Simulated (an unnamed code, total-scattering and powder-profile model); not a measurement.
# A powder scan of Mn2InAg4Sn

Simulated profile: kinematic lines, pseudo-Voigt shape with a Gaussian part from the instrument and a Lorentzian part 0.9λ/(D cos θ) + 4ε tan θ from the sample; no absorption or asymmetry.

Set-up: Cu Kα1+Kα2 X-rays, λ = 1.5406 Å (Kα1); 10° to 50° in steps of 0.02°; instrument width H² = U tan²θ + V tan θ + W with U = 0.00904, V = -0.00117, W = 0.00337 deg²; strongest peak 10000 counts, Poisson noise, background 1 % of it at low angle. The phase is pure Mn2InAg4Sn. The structure is made up (other elements in a known structure type) and was relaxed with DFT (PBEsol) in that symmetry; it need not be stable. Peaks picked from the smoothed scan:

```
2θ (°)  height  FWHM (°)
16.680     9.5     0.381
21.545     2.5     0.386
26.090     1.4     0.460
29.885    14.7     0.394
32.249    17.8     0.352
33.710    23.4     0.536
36.175   100.0     0.447
38.492    27.8     0.299
39.461    62.4     0.473
40.389    47.1     0.336
43.686    51.6     0.472
47.363     1.7     0.436
```

Picked widths are read at half the prominence, so those of peaks with close neighbours or at the end of the range are artefacts. Each line has a Kα2 partner, which isn't picked apart here.

Q: What cell do the peaks give, and how far can it be trusted?

On orthorhombic axes (1/d² = h²/a² + k²/b² + l²/c²) the peaks free of neighbours at other d are 16.680° = 002, 21.545° = 011, 29.885° = 101, 32.249° = 013, 36.175° = 111, 43.686° = 113. Least squares on the picked positions gives a = 3.1111 Å, b = 4.4676 Å, c = 10.6170 Å, r.m.s. 0.0134° in 2θ. The other picked peaks are weak, overlap or lie at the end of the range, and are left out of the fit. Where Kα1 and Kα2 aren't resolved the maximum lies above the Kα1 position, which biases the cell low.

The simulation used a = 3.1129 Å, b = 4.4657 Å, c = 10.6295 Å in Pmm2, with crystallites of 25 nm and microstrain 0.001; 20 lines above 0.2 % of the strongest lie in the range and 12 maxima were picked. The fitted edges miss the true ones by up to 0.0125 Å.

In the true structure no condition holds for general hkl: the lattice is primitive. The space group sets no further condition on zones or rows. Absences alone leave P222, P2mm, Pm2m, Pmm2 and Pmmm; intensities must choose among them. The listed lines don't settle it: they also obey conditions that the true group lacks (for one, h0l: h+l=2n; hk0: k=2n), since the lines that break them are weak, overlapped or out of range. Groups such as P2_1nb, Pmnb, P2nn, Pmnn, P2na, Pmna, P2_1nm and Pmn2_1, each with conditions of its own, can't be excluded from this list.

Run time: 7.8 min on 4 threads of Arm Neoverse V1, shared host (unnamed code, cell relaxation, PBEsol, spin-polarised, Mn2InAg4Sn, 8 atoms, k-mesh 7×7×3, cutoff 420 eV).

[Logs are printed without paths, hosts, clocks, repeated set-up lines and the standing remarks that a program may print on its own settings, such as how far it seeks lower states.]

[A formula made up here can match a known compound.]
